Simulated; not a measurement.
Computed results, one entry a study. Some values are withheld and marked by numbers in brackets.

## Relaxing random alloy of the bcc Mo-W line, x = 0.7407 (54 atoms)

The cell holds 54 atoms: 14 Mo and 40 W. Its edges and angles: a = 9.533 Å, b = 9.532 Å, c = 9.531 Å, α = 90.0°, β = 90.0°, γ = 90.0°. It derives from Mo (bcc Mo-W) and W, repeated 3×3×3. bcc Mo-W: 54 atoms, 40 of 54 Mo sites given to W at random, cell and internal coordinates interpolated linearly between the end members (Vegard's rule), displaced by a Gaussian of 0.02 Å. Lattice constants are starting values near those of PBE; then relaxed.

- method: Kohn-Sham DFT, PBE, PAW (set soft_2), plane waves (and 2 further levels or steps)
- program: unnamed code
- settings of one run: cutoff 420 eV, 2×2×2 k-mesh, Fermi-Dirac occupations, smearing width 0.1 eV, threads 10, repeats 1×1×1, PAW set soft 2
- cost: 6 runs, 34 s in all on 1 × NVIDIA H100 80GB HBM3 with 10 threads of AMD EPYC 7R13 (Zen 3), shared host (the runs of this entry)
- notes: 86 levels are partly filled, by over 2 % (on the run’s k-points), as in a metal. The host structure and its lattice constant were typed by rule, without a check against the phase diagram. Spin–orbit coupling is left out, which matters for the levels of the heavy elements.
- energy change in the relaxation: -8.421 meV/atom
- r.m.s. displacement: [1]
- largest displacement: 0.059 Å
- free energy per atom: -8977.3792 eV/atom
- density: 16.68 g/cm³
- pressure: -0.009147 GPa
- r.m.s. force component: 0.00063 eV/Å
- wall time of the 6 DFT runs: 34 s

Q: Give the missing entries.

[1] r.m.s. displacement (Mo7W20 (random alloy of the bcc Mo-W line, x = 0.7407)): 0.031 Å. Relaxation lowers the energy by 8.42 meV/atom and moves atoms by 0.031 Å r.m.s.; the r.m.s. force component goes from 0.33 to 6.3e-4 eV/Å. Displacements are taken in the final cell, so they leave out its strain.

[Hosts, paths, dates, database ids (printed as entryN), source tags and the programs' standing remarks are cut or masked in the printed files.]
